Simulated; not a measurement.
**Phonons of ZnCu (Pm-3m) against volume**

Wanted: mode Grüneisen parameters of ZnCu (Pm-3m).

Main program and level: unnamed code; DFT PBEsol, scalar-relativistic, plane waves, PAW.

### 1. Set-up

The structure is cubic, space group Pm-3m (No. 221). The conventional cell has a = 2.908 Å, b = 2.908 Å, c = 2.908 Å, α = 90.00°, β = 90.00°, γ = 90.00°. Zn has 8 Cu at 2.52 Å nearest. Cu has 8 Zn at 2.52 Å nearest. Farther neighbours are not listed.

### 2. The dispersion

The cell comes from relaxations at this level that are not shown. Stability and thermal properties need the whole zone. Linear response on a 4×4×4 q mesh gives force constants as far as a supercell of that size would.

File input.yaml:

```yaml
crystal:
  lattice:
    - [2.9081581508, 0.0, 0.0]
    - [0.0, 2.9081581508, 0.0]
    - [0.0, 0.0, 2.9081581508]
  atoms:
    - { symbol: Zn, position: [0.5, 0.5, 0.5] }
    - { symbol: Cu, position: [0.0, 0.0, 0.0] }
kpoints:
  mp_grid: { grid: [16, 16, 16] }
hamiltonian:
  xc: pbesol
scf:
  occupations: { method: methfessel_paxton, width: 0.15 }
output:
  eigenvalues: true
phonons:
  method: dfpt
  qmesh: [4, 4, 4]
  temperatures: { t_max: 1000, t_step: 50 }
  qpath:
    path:
      - [[0.0, 0.0, 0.0], [0.0, 0.5, 0.0], [0.5, 0.5, 0.0], [0.0, 0.0, 0.0], [0.5, 0.5, 0.5], [0.0, 0.5, 0.0]]
      - [[0.5, 0.5, 0.5], [0.5, 0.5, 0.0]]
    npoints: 10
```

Started as:

```
$ dft run input.yaml --threads 4 --pin off --max-ram 7168MiB --backend cpu --events-out ev --progress --plain --runs-dir out
```

Numbers of over 12 decimals in the logs are rounded to 6 here.

What it wrote:

```text
Engine: dft, aarch64-unknown-linux-gnu
Pseudopotentials: kind: paw
Pseudopotential: Zn, paw, valence charge 12, recommended cutoff 420 eV (normal), Zn.paw
Pseudopotential: Cu, paw, valence charge 19, recommended cutoff 420 eV (normal), Cu.paw
Functional definition: PBEsol
  exchange = pbesol_x
  correlation = pbesol_c
Crystal: 2 atoms, lattice volume = 24.595 Å³
Basis set: ecut = 420 eV, 461 PW (Γ), exchange–correlation on 40×40×40 points (8 copies of the dense FFT grid, shifted against one another)
Bands: 20, of which v1, the nominal top of the filled ones, is band 16 counted from 1 (15 counted from 0)
Symmetry: 48 space group operations
k-points: 165 of 4096
Non-local potential: Zn, projectors of the file, l = 0: 2, l = 1: 2, l = 2: 3, l = 3: 1
Non-local potential: Cu, projectors of the file, l = 0: 3, l = 1: 2, l = 2: 3, l = 3: 1
PAW form: soft (Blöchl's): semilocal exchange-correlation on the pseudo side does not see the compensation charge
PAW frozen core: Zn, regenerated for the run's functional, and the local potential with it (the file was generated under x = pbe(κ = 0.804, μ = 0.219515), c = pbe(β = 0.066725))
PAW frozen core: Cu, regenerated for the run's functional, and the local potential with it (the file was generated under x = pbe(κ = 0.804, μ = 0.219515), c = pbe(β = 0.066725))
PAW one-centre angular grid: Zn, 590 points (default); XC on 64 Gauss nodes
PAW one-centre angular grid: Cu, 590 points (default); XC on 64 Gauss nodes
Initial density: superposition of atomic densities (neutral atoms: chi_scale 0, normalization atom), corrected by the library's trained network
Initial wavefunctions: pseudopotential atomic-orbital guess
Functional: x = pbesol(κ = 0.804, μ = 0.123457), c = pbesol(β = 0.046)
SCF iter   1: F=—  HF=-9869.887199 eV  |F-HF|=—  |Δ(HF+E_count)|=         —  Δρ=1.39e-2  dr2=2.55e-2  ethr=1.77e-3  ⟨swp⟩=5.0  Hψ=13812  notcnv=0
preconditioner: auto → none  [metal: Δε(μ)=0.032 eV  Ē_g=12.983 eV  σ=0.150 eV  W_gap=0.18  n_scr=6 (ndim 8)  ℏωp=35.9 eV  f_vac=0.000  D(μ)=0.66/eV (n_scr^D=6)  sad-step TF]
SCF iter   2: F=—  HF=-9869.882155 eV  |F-HF|=—  |Δ(HF+E_count)|=   5.04e-3  S|Δr|=    0.00e0  Δρ=2.84e-3  dr2=1.27e-3  ethr=8.21e-5  ⟨swp⟩=2.1  Hψ=5876  notcnv=0  defer=1
SCF iter   3: F=—  HF=-9869.881851 eV  |F-HF|=—  |Δ(HF+E_count)|=   3.04e-4  S|Δr|=    0.00e0  Δρ=9.88e-4  dr2=1.35e-4  ethr=4.09e-6  ⟨swp⟩=1.1  Hψ=3280  notcnv=0  defer=7
SCF iter   4: F=—  HF=-9869.881803 eV  |F-HF|=—  |Δ(HF+E_count)|=   4.80e-5  S|Δr|=    0.00e0  Δρ=1.98e-4  dr2=5.11e-6  ethr=4.36e-7  ⟨swp⟩=2.0  Hψ=4823  notcnv=0  defer=7
SCF iter   5: F=—  HF=-9869.881801 eV  |F-HF|=—  |Δ(HF+E_count)|=   2.10e-6  S|Δr|=    0.00e0  Δρ=4.59e-5  dr2=2.27e-7  ethr=1.65e-8  ⟨swp⟩=2.0  Hψ=5081  notcnv=0  defer=7
SCF iter   6: F=—  HF=-9869.881801 eV  |F-HF|=—  |Δ(HF+E_count)|=   1.13e-8  S|Δr|=    0.00e0  Δρ=5.04e-6  dr2=2.20e-9  ethr=7.31e-10  ⟨swp⟩=2.0  Hψ=5319  notcnv=0  defer=7
SCF iter   7: F=—  HF=-9869.881801 eV  |F-HF|=—  |Δ(HF+E_count)|=   5.82e-9  S|Δr|=    0.00e0  Δρ=8.62e-7  dr2=1.05e-10  ethr=7.11e-12  ⟨swp⟩=2.2  Hψ=5728  notcnv=0  defer=7
SCF iter   8: F=-9869.881801 eV  HF=-9869.881801 eV  |F-HF|=0.00e0  |Δ(HF+E_count)|=  5.82e-11  S|Δr|=    0.00e0  Δρ=3.59e-8  dr2=1.08e-13  ethr=1.00e-12  ⟨swp⟩=7.0  Hψ=16125  notcnv=0
SCF 1 converged in 8 iterations: F = -9869.881801 eV  dr2 = 1.08e-13
  greatest PAW one-centre occupation: 1.000 electrons in one spin orbital (limit 2), on the Cu atom at site 1 (counted from 0), in its partial waves of l = 0
phonons: the bands overlap, so this run is a metal and interpolates without the dipole-dipole term. If the crystal is really an insulator or semiconductor, its LO-TO splitting is missing
NSCF: frozen V_eff on 165 k-points
NSCF: frozen V_eff on 405 k-points
DFPT response loops at q = (0, 0, 0) (fractional): preconditioner auto → Kerker (q_TF=auto, 2.836 Å⁻¹) (partly filled bands, converged f_vac=0.000); β = 1.00, the filter's whole step (`scf.mixing.beta` (0.50) is not read by the response loops under this deck's `scf.mixing.preconditioner`; to damp them name `kerker` or `kerker_dos`, under which they read `scf.mixing.beta`, and type it under 1.00, their step now; both keys bind the ground state too); Broyden in place of MSR1
NSCF: frozen V_eff on 2592 k-points
DFPT response loops at q = (0, 0, 0.25) (fractional): mixed as the last ones told, above
NSCF: frozen V_eff on 1458 k-points
DFPT response loops at q = (0, 0, -0.5) (fractional): mixed as the last ones told, above
NSCF: frozen V_eff on 4608 k-points
DFPT response loops at q = (0, 0.25, 0.25) (fractional): mixed as the last ones told, above
NSCF: frozen V_eff on 2592 k-points
DFPT response loops at q = (0, 0.25, -0.5) (fractional): mixed as the last ones told, above
NSCF: frozen V_eff on 1458 k-points
DFPT response loops at q = (0, -0.5, -0.5) (fractional): mixed as the last ones told, above
NSCF: frozen V_eff on 4352 k-points
DFPT response loops at q = (0.25, 0.25, 0.25) (fractional): mixed as the last ones told, above
NSCF: frozen V_eff on 4608 k-points
DFPT response loops at q = (0.25, 0.25, -0.5) (fractional): mixed as the last ones told, above
NSCF: frozen V_eff on 2592 k-points
DFPT response loops at q = (0.25, -0.5, -0.5) (fractional): mixed as the last ones told, above
NSCF: frozen V_eff on 810 k-points
DFPT response loops at q = (-0.5, -0.5, -0.5) (fractional): mixed as the last ones told, above
SCF converged after 8 iterations
Stability not checked: this state was not tested for a lower state beside it, because cold or Methfessel-Paxton smearing, or corrected tetrahedra, fill the levels in a way that the test cannot read (fill_not_monotonic; see scf.lower_state_search)
Free energy (F): -9869.881801 eV
Harris-Foulkes:  -9869.881801 eV  (|F-HF|=0.00e0)
Internal energy: -9869.880800 eV  (E = F + TS)
E sigma→0 (E₀):  -9869.881551 eV
Entropy (-TS):   -0.001001 eV (-0.500 meV/atom)
Fermi energy:    15.039090 eV
--- Per-component energies (eV) ---
  E_band       = -302.556515
  E_kinetic    = 432.879919
  E_local      = -5699.847451  (includes V_loc(G=0)·N_el)
  E_nonlocal   = 1003.605701
  E_hartree    = 2485.790741
  E_xc         = -226.429964
  E_vxc        = -170.138484  (∫ρ·V_xc dr)
  E_paw        = -3414.232929  (= ΣΔE_a)
  E_vpaw       = -840.637501  (= ΣTr[D̂ρ^β])
  E_aug_tail   = -0.000161  (compensation charges beyond the density's cutoff)
  E_ewald      = -4452.650212
  E_core_change = 1.003557  (= ΣΔE_core)
  E_smearing   = -0.001001  (= −TS)
  E_closure    = -0.000000  (closes the sum)
  Σ components = -9869.881801   (vs F -9869.881801, Δ=0.00e0)
--- Band table (eV; the first three rows and the last of 165) ---
  k-point 0: bands = [... 12 lower, 12.2765, 12.2765, 12.2765, 21.3220, 21.3220, 21.3220, 26.5171, 26.5171]
  k-point 1: bands = [... 12 lower, 12.2498, 12.2498, 12.2731, 20.6229, 21.4351, 21.4351, 26.5537, 26.9534]
  k-point 2: bands = [... 12 lower, 12.1758, 12.1758, 12.2634, 19.1633, 21.7678, 21.7678, 26.6642, 27.3322]
  k-point 164: bands = [... 12 lower, 12.5489, 12.5489, 19.1325, 19.4267, 19.4267, 19.4267, 19.6799, 19.6799]
--- Phonons (Γ-DFPT): 2 representative perturbations + reference (Σ response iterations 8) ---
  ASR residual: 7.503e-6 → 0.000e0 eV/Å²; symmetrization residual: 2.666e-6 eV/Å²
  ASR residual per site (eV/Å²): 7.50e-6 6.65e-6
  Γ frequencies (cm⁻¹): 0.00 0.00 0.00 210.51 210.51 210.51
--- Phonons (arbitrary-q DFPT): 10 irreducible q on the 4×4×4 mesh ---
  q = [0.0000, 0.0000, 0.0000] (star 1, of the zone-centre solve; hermiticity 1.02e-6, symmetrization 3.15e-12): -0.00 -0.00 -0.00 210.51 210.51 210.51
  q = [0.0000, 0.0000, 0.2500] (star 6, 4 solved perturbations in 4032 linear systems a pass and spin channel, the states on 1296 of 4096 k-point pairs; hermiticity 1.02e-6, symmetrization 1.82e-12): 88.99 88.99 104.23 194.85 194.85 204.64
  q = [0.0000, 0.0000, -0.5000] (star 3, 4 solved perturbations in 2268 linear systems a pass and spin channel, the states on 729 of 4096 k-point pairs; hermiticity 5.20e-9, symmetrization 2.60e-9): 151.26 151.26 152.07 152.07 160.58 182.30
  q = [0.0000, 0.2500, 0.2500] (star 12, 4 solved perturbations in 7056 linear systems a pass and spin channel, the states on 2304 of 4096 k-point pairs; hermiticity 1.09e-6, symmetrization 3.71e-13): 19.78 118.16 147.86 176.66 183.15 224.30
  q = [0.0000, 0.2500, -0.5000] (star 12, 6 solved perturbations on 1296 of 4096 k-point pairs; hermiticity 1.54e-6, symmetrization 1.07e-7): 80.66 81.09 154.23 156.48 214.08 220.91
  q = [0.0000, -0.5000, -0.5000] (star 3, 4 solved perturbations in 2268 linear systems a pass and spin channel, the states on 729 of 4096 k-point pairs; hermiticity 5.12e-7, symmetrization 1.07e-11): 23.22 23.22 158.52 167.14 236.57 236.57
  q = [0.2500, 0.2500, 0.2500] (star 8, 2 solved perturbations on 2176 of 4096 k-point pairs; hermiticity 4.38e-7, symmetrization 1.41e-12): 79.31 79.31 124.67 200.21 204.90 204.90
  q = [0.2500, 0.2500, -0.5000] (star 12, 4 solved perturbations in 7056 linear systems a pass and spin channel, the states on 2304 of 4096 k-point pairs; hermiticity 6.60e-7, symmetrization 1.43e-9): 78.80 88.35 140.81 159.31 212.33 219.56
  q = [0.2500, -0.5000, -0.5000] (star 6, 4 solved perturbations in 4032 linear systems a pass and spin channel, the states on 1296 of 4096 k-point pairs; hermiticity 7.83e-7, symmetrization 3.62e-9): 78.98 78.98 148.65 161.04 215.48 215.48
  q = [-0.5000, -0.5000, -0.5000] (star 1, 2 solved perturbations on 405 of 4096 k-point pairs; hermiticity 2.33e-10, symmetrization 1.17e-10): 149.52 149.52 149.52 173.74 173.74 173.74
  sum rule: each row above includes the acoustic sum rule's correction from the zone centre's row sums; it moved no ω² by more than (0.18 cm⁻¹)²
  mesh force constants: q→R imaginary residual 3.82e-18; ASR residual 7.503e-6 → 0.000e0 eV/Å²; symmetrization residual 1.155e-14 eV/Å²
  interpolated dispersion: 62 rows × 6 modes
  density of states and harmonic sums: on the 24×24×24 q-mesh, interpolated from the force constants of a 4×4×4 supercell (no non-analytic term)
  largest difference from the sums on the solved wave vectors: F 6.25e-3 eV, S 1.03e-5 and C_V 4.02e-6 eV/K
  zero-point energy: 0.055257 eV/cell   skipped modes (ω ≤ 0): 3   left out of the sums: 3.62e-5 of the cell's modes: C_V's classical limit lies that fraction below 3 k_B per atom; for a crystal, a wire or a layer, F and S can be off by more, and a phonons.interpolated_qmesh denser along its periods is the remedy for the sampling
```

It took 8.4 min on 4 threads of Arm Neoverse V1, shared host; peak memory 3.1 GiB.

Numbers from this step:

* volume per atom: 12.30 Å³
* gap on the k-mesh: 0 eV
* sum-rule residual before enforcement: 7.50e-6 eV/Å²
* lowest frequency on the path: 0 cm⁻¹
* point group: m-3m
* highest frequency on the path or at a solved wavevector: 236.6 cm⁻¹
* mean frequency: 148.6 cm⁻¹
* Debye temperature (second moment): 296 K
* logarithmic mean frequency: 133.4 cm⁻¹
* highest optical mode at the zone centre (no LO-TO term): 210.5 cm⁻¹
* lowest optical zone-centre mode: 210.5 cm⁻¹
* lowest mode on the q mesh (acoustic modes at Γ apart): 19.78 cm⁻¹
* zero-point energy per atom: 27.63 meV
* heat capacity at 300 K: 23.77 J/(mol atoms K)
* vibrational entropy at 300 K: 36.68 J/(mol atoms K)

Frequencies (cm⁻¹) solved at each irreducible wavevector; negative means imaginary. Frequencies by wavevector, by row:

```
q in reciprocal lattice units  star  mode 1  mode 2  mode 3  mode 4  mode 5  mode 6
                        0 0 0     1       0       0       0   210.5   210.5   210.5
                     0 0 0.25     6      89      89   104.2   194.8   194.8   204.6
                     0 0 -0.5     3   151.3   151.3   152.1   152.1   160.6   182.3
                  0 0.25 0.25    12    19.8   118.2   147.9   176.7   183.2   224.3
                  0 0.25 -0.5    12    80.7    81.1   154.2   156.5   214.1   220.9
                  0 -0.5 -0.5     3    23.2    23.2   158.5   167.1   236.6   236.6
               0.25 0.25 0.25     8    79.3    79.3   124.7   200.2   204.9   204.9
               0.25 0.25 -0.5    12    78.8    88.3   140.8   159.3   212.3   219.6
               0.25 -0.5 -0.5     6      79      79   148.7     161   215.5   215.5
               -0.5 -0.5 -0.5     1   149.5   149.5   149.5   173.7   173.7   173.7
```

Symmetry leaves 10 wavevectors to solve. The lowest mode among them, the acoustic zeros apart, lies at q = (0, 0.25, 0.25) and is real, 19.8 cm⁻¹.

### 3. Relaxing at another volume, volume ratio 0.97

The volume is scaled by 0.97 and held; symmetry leaves nothing to relax, so this is a single point. The modes can then be followed against volume.

input.yaml, the sections that differ from step 2:

```yaml
crystal:
  lattice:
    - [2.8787808075, 0.0, 0.0]
    - [0.0, 2.8787808075, 0.0]
    - [0.0, 0.0, 2.8787808075]
  atoms:
    - { symbol: Zn, position: [0.5, 0.5, 0.5] }
    - { symbol: Cu, position: [0.0, 0.0, 0.0] }
output:
  forces: true
  stress: true
  eigenvalues: true
# kpoints, hamiltonian, scf: as in step 2
# phonons: removed
```

What it wrote:

```text
[...]
Crystal: 2 atoms, lattice volume = 23.858 Å³
Basis set: ecut = 420 eV, 461 PW (Γ), exchange–correlation on 40×40×40 points (8 copies of the dense FFT grid, shifted against one another)
Bands: 20, of which v1, the nominal top of the filled ones, is band 16 counted from 1 (15 counted from 0)
Symmetry: 48 space group operations
[...]
k-points: 165 of 4096
[...]
--- Band table (eV; the first three rows and the last of 165) ---
  k-point 0: bands = [... 12 lower, 12.8166, 12.8166, 12.8166, 22.0259, 22.0259, 22.0259, 27.3089, 27.3089]
  k-point 1: bands = [... 12 lower, 12.7882, 12.7882, 12.8128, 21.3213, 22.1426, 22.1426, 27.3454, 27.7749]
  k-point 2: bands = [... 12 lower, 12.7095, 12.7095, 12.8020, 19.8441, 22.4860, 22.4860, 27.4556, 28.2419]
  k-point 164: bands = [... 12 lower, 13.0960, 13.0960, 19.9550, 20.0967, 20.0967, 20.0967, 20.3756, 20.3756]
[key lines of the parts left out:]
SCF converged after 6 iterations
Free energy (F): -9869.871736 eV
Fermi energy:    15.649472 eV
P = ⅓ Tr σ = 4.5099 GPa (45.099 kbar)
```

Wall time 1.5 s (4 threads); peak memory 0.37 GiB.

Numbers from this step:

```
pressure        : 4.510 GPa
volume per atom : 11.93 Å³
```

The run ends at a pressure of 4.51 GPa.

### 4. Phonons at the other volume, volume ratio 0.97

The phonons are repeated at this volume on the same k and q meshes.

input.yaml, the sections that differ from step 3:

```yaml
output:
  eigenvalues: true
phonons:
  method: dfpt
  qmesh: [4, 4, 4]
  temperatures: { t_max: 1000, t_step: 50 }
  qpath:
    path:
      - [[0.0, 0.0, 0.0], [0.0, 0.5, 0.0], [0.5, 0.5, 0.0], [0.0, 0.0, 0.0], [0.5, 0.5, 0.5], [0.0, 0.5, 0.0]]
      - [[0.5, 0.5, 0.5], [0.5, 0.5, 0.0]]
    npoints: 10
# crystal, kpoints, hamiltonian, scf: as in step 3
```

What it wrote:

```text
[...]
Crystal: 2 atoms, lattice volume = 23.858 Å³
Basis set: ecut = 420 eV, 461 PW (Γ), exchange–correlation on 40×40×40 points (8 copies of the dense FFT grid, shifted against one another)
Bands: 20, of which v1, the nominal top of the filled ones, is band 16 counted from 1 (15 counted from 0)
Symmetry: 48 space group operations
k-points: 165 of 4096
[...]
SCF iter   1: F=—  HF=-9869.876972 eV  |F-HF|=—  |Δ(HF+E_count)|=         —  Δρ=1.38e-2  dr2=2.42e-2  ethr=1.77e-3  ⟨swp⟩=5.0  Hψ=13881  notcnv=0
[...]
SCF iter   8: F=-9869.871736 eV  HF=-9869.871736 eV  |F-HF|=0.00e0  |Δ(HF+E_count)|=  7.28e-12  S|Δr|=    0.00e0  Δρ=2.38e-8  dr2=6.36e-14  ethr=1.00e-12  ⟨swp⟩=7.0  Hψ=16408  notcnv=0
SCF 1 converged in 8 iterations: F = -9869.871736 eV  dr2 = 6.36e-14
[...]
NSCF: frozen V_eff on 165 k-points
[...]
SCF converged after 8 iterations
[...]
Free energy (F): -9869.871736 eV
[...]
Internal energy: -9869.870716 eV  (E = F + TS)
E sigma→0 (E₀):  -9869.871481 eV
Entropy (-TS):   -0.001020 eV (-0.510 meV/atom)
Fermi energy:    15.649439 eV
[...]
--- Band table (eV; the first three rows and the last of 165) ---
  k-point 0: bands = [... 12 lower, 12.8166, 12.8166, 12.8166, 22.0259, 22.0259, 22.0259, 27.3089, 27.3089]
  k-point 1: bands = [... 12 lower, 12.7882, 12.7882, 12.8128, 21.3213, 22.1426, 22.1426, 27.3453, 27.7748]
  k-point 2: bands = [... 12 lower, 12.7094, 12.7094, 12.8020, 19.8441, 22.4860, 22.4860, 27.4556, 28.2419]
  k-point 164: bands = [... 12 lower, 13.0959, 13.0959, 19.9550, 20.0967, 20.0967, 20.0967, 20.3756, 20.3756]
[...]
ASR residual: 3.916e-5 → 0.000e0 eV/Å²; symmetrization residual: 3.839e-6 eV/Å²
  ASR residual per site (eV/Å²): 4.92e-7 3.92e-5
  Γ frequencies (cm⁻¹): 0.00 0.00 0.00 224.61 224.61 224.61
--- Phonons (arbitrary-q DFPT): 10 irreducible q on the 4×4×4 mesh ---
[...]
interpolated dispersion: 62 rows × 6 modes
[...]
```

The job ended after 8.2 min (4 threads; peak memory 3.1 GiB; 31 min of CPU time).

This step gave:

```yaml
sum_rule_residual_before_enforcement: 3.92e-5 eV/Å²
highest_frequency_on_the_path_or_at_a_solved_wavevector: 253.1 cm⁻¹
mean_frequency: 158.8 cm⁻¹
debye_temperature_second_moment: 316 K
logarithmic_mean_frequency: 143.1 cm⁻¹
highest_optical_mode_at_the_zone_centre_no_lo_to_term: 224.6 cm⁻¹
lowest_optical_zone_centre_mode: 224.6 cm⁻¹
lowest_mode_on_the_q_mesh_acoustic_modes_at_gamma_apart: 22.45 cm⁻¹
zero_point_energy_per_atom: 29.54 meV
heat_capacity_at_300_k: 23.62 J/(mol atoms K)
vibrational_entropy_at_300_k: 35.02 J/(mol atoms K)
```

Frequencies (cm⁻¹) solved at each irreducible wavevector; negative means imaginary. Frequencies by wavevector, by row:

```
q in reciprocal lattice units  star  mode 1  mode 2  mode 3  mode 4  mode 5  mode 6
                        0 0 0     1       0       0       0   224.6   224.6   224.6
                     0 0 0.25     6    94.2    94.2   112.2   207.8   207.8   218.2
                     0 0 -0.5     3   161.3   161.3   161.8   161.8   173.1   193.9
                  0 0.25 0.25    12    22.4   124.7   157.9   188.5   195.1   239.4
                  0 0.25 -0.5    12    86.6    87.2   163.7   166.2   229.2   235.8
                  0 -0.5 -0.5     3    27.9    27.9   167.8   176.6   253.1   253.1
               0.25 0.25 0.25     8    86.1    86.1   131.7   213.8     219     219
               0.25 0.25 -0.5    12      85    93.9   152.4     170   227.4   234.4
               0.25 -0.5 -0.5     6    86.9    86.9   159.8   171.4   230.8   230.8
               -0.5 -0.5 -0.5     1   162.4   162.4   162.4   185.1   185.1   185.1
```

The highest optical mode at the zone centre (no LO-TO term) is 224.6 cm⁻¹, +14.1 cm⁻¹ against the base run.

### 5. Relaxing at another volume, volume ratio 1.03

The volume is scaled by 1.03 and held; symmetry leaves nothing to relax, so this is a single point. The modes can then be followed against volume.

input.yaml, the sections that differ from step 4:

```yaml
crystal:
  lattice:
    - [2.9369536686, 0.0, 0.0]
    - [0.0, 2.9369536686, 0.0]
    - [0.0, 0.0, 2.9369536686]
  atoms:
    - { symbol: Zn, position: [0.5, 0.5, 0.5] }
    - { symbol: Cu, position: [0.0, 0.0, 0.0] }
output:
  forces: true
  stress: true
  eigenvalues: true
# kpoints, hamiltonian, scf: as in step 4
# phonons: removed
```

What it wrote:

```text
[...]
Crystal: 2 atoms, lattice volume = 25.333 Å³
Basis set: ecut = 420 eV, 485 PW (Γ), exchange–correlation on 40×40×40 points (8 copies of the dense FFT grid, shifted against one another)
Bands: 20, of which v1, the nominal top of the filled ones, is band 16 counted from 1 (15 counted from 0)
Symmetry: 48 space group operations
[...]
k-points: 165 of 4096
[...]
--- Band table (eV; the first three rows and the last of 165) ---
  k-point 0: bands = [... 12 lower, 11.7687, 11.7687, 11.7687, 20.6587, 20.6587, 20.6587, 25.7704, 25.7704]
  k-point 1: bands = [... 12 lower, 11.7436, 11.7436, 11.7657, 19.9645, 20.7683, 20.7683, 25.8072, 26.1688]
  k-point 2: bands = [... 12 lower, 11.6739, 11.6739, 11.7570, 18.5216, 21.0910, 21.0910, 25.9178, 26.4604]
  k-point 164: bands = [... 12 lower, 12.0342, 12.0342, 18.3573, 18.7970, 18.7970, 18.7970, 19.0251, 19.0251]
[key lines of the parts left out:]
SCF converged after 6 iterations
Free energy (F): -9869.872864 eV
Fermi energy:    14.465887 eV
P = ⅓ Tr σ = -3.7707 GPa (-37.707 kbar)
```

Elapsed: 1.3 s, on 4 threads; peak memory 0.38 GiB; 4.3 s of CPU time.

Numbers from this step:

- pressure: -3.771 GPa
- volume per atom: 12.67 Å³

The run ends at a pressure of -3.77 GPa.

(Part 1 of 2 ends here.)

[Logs are printed without paths, hosts, clocks, repeated set-up lines and the standing remarks that a program may print on its own settings, such as how far it seeks lower states.]

[Hosts, paths, dates, database ids (printed as entryN), source tags and the programs' standing remarks are cut or masked in the printed files.]
